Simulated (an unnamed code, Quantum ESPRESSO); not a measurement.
# InP (001), zinc blende: a film clamped to its substrate

A thin film takes the in-plane lattice of its substrate and is free along the normal. How do the free axis and the stress follow the misfit? The strained cell has c along the film normal; unstrained it is a = 4.1568 Å, b = 4.1568 Å, c = 5.8787 Å, α = 90.00°, β = 90.00°, γ = 90.00°, with 4 atoms.

Calculated with the unnamed code, PBEsol, PAW files of the set soft_1, cutoff 600 eV, Fermi–Dirac smearing 0.02 eV, k-mesh 7×7×5, no spin polarisation, no spin-orbit coupling.

Relaxed positions at 0 %:

```
atom       x       y       z
  In  0.0000  0.0000  0.0000
  In  0.5000  0.5000  0.5000
   P  0.5000  0.0000  0.7500
   P  0.0000  0.5000  0.2500
```

| ε∥ (%) | a (Å) | c (Å) | ε⊥ (%) | σ (GPa, tension positive) |
| --- | --- | --- | --- | --- |
| −3 | 4.0321 | 6.0694 | 3.245 | −2.95 |
| −1 | 4.1153 | 5.9421 | 1.079 | −0.95 |
| 0 | 4.1568 | 5.8769 | −0.031 | −0.03 |
| 1 | 4.1984 | 5.8109 | −1.153 | 0.83 |
| 2 | 4.2400 | 5.7434 | −2.300 | 1.64 |
| 3 | 4.2815 | 5.6746 | −3.471 | 2.40 |

**Question.** A film of this kind shows the reflection with d = c/4 at 2θ = 61.729° (Cu Kα1, λ = 1.5406 Å). What are its in-plane strain and stress?

Least squares with y = y0 + y1 ε + y2 ε² (ε in %) gives ε⊥ = −0.028 + (−1.1187) ε + (−0.0093) ε² and σ = −0.03 + (0.891) ε + (−0.027) ε² GPa. The linear terms put the ratio of free to applied strain at −1.119 and the biaxial modulus at 89 GPa.

Bragg's law gives c = 4λ/(2 sin θ) = 6.0061 Å, so ε⊥ = 2.168 %. Solving the quadratic for the root near zero gives ε∥ = −2.00 % and σ = −1.92 GPa. The run was made at −2 % and its stress is −1.92 GPa.

For a cubic crystal strained in (001), ε⊥/ε∥ = −R with R = 2C12/C11, the modulus is C11 + C12 − 2C12²/C11 = C11(1 + R/2 − R²/2), so C11 = 95 GPa and C12 = 53 GPa.

The negative ε² term means that the crystal stiffens in compression and softens in tension.

The same fit over all rows at other levels or in other programs gives the strain ratio = −1.117 with PBEsol (Quantum ESPRESSO, PseudoDojo), −1.103 with PBEsol (Quantum ESPRESSO, GBRV) and −1.114 with LDA (Quantum ESPRESSO, GBRV).

Measured cost of this study's runs, whether or not they are used above (InP), on shared hosts:

| program | run | level | atoms | k-mesh | cutoff | hardware | runs | wall time |
| --- | --- | --- | --- | --- | --- | --- | --- | --- |
| unnamed code | cell relaxation | PBEsol | 2 | 8×8×8 | 600 eV | 8 threads of Arm Neoverse V1 | 1 | 2.3 s |
| unnamed code | cell relaxation and bands | PBEsol | 4 | 7×7×5 | 600 eV | 8 threads of Arm Neoverse V1 | 7 | 8.2 to 11 s each |

[Logs are printed without paths, hosts, clocks, repeated set-up lines and the standing remarks that a program may print on its own settings, such as how far it seeks lower states.]

[This study's Quantum ESPRESSO runs used version 7.5.]
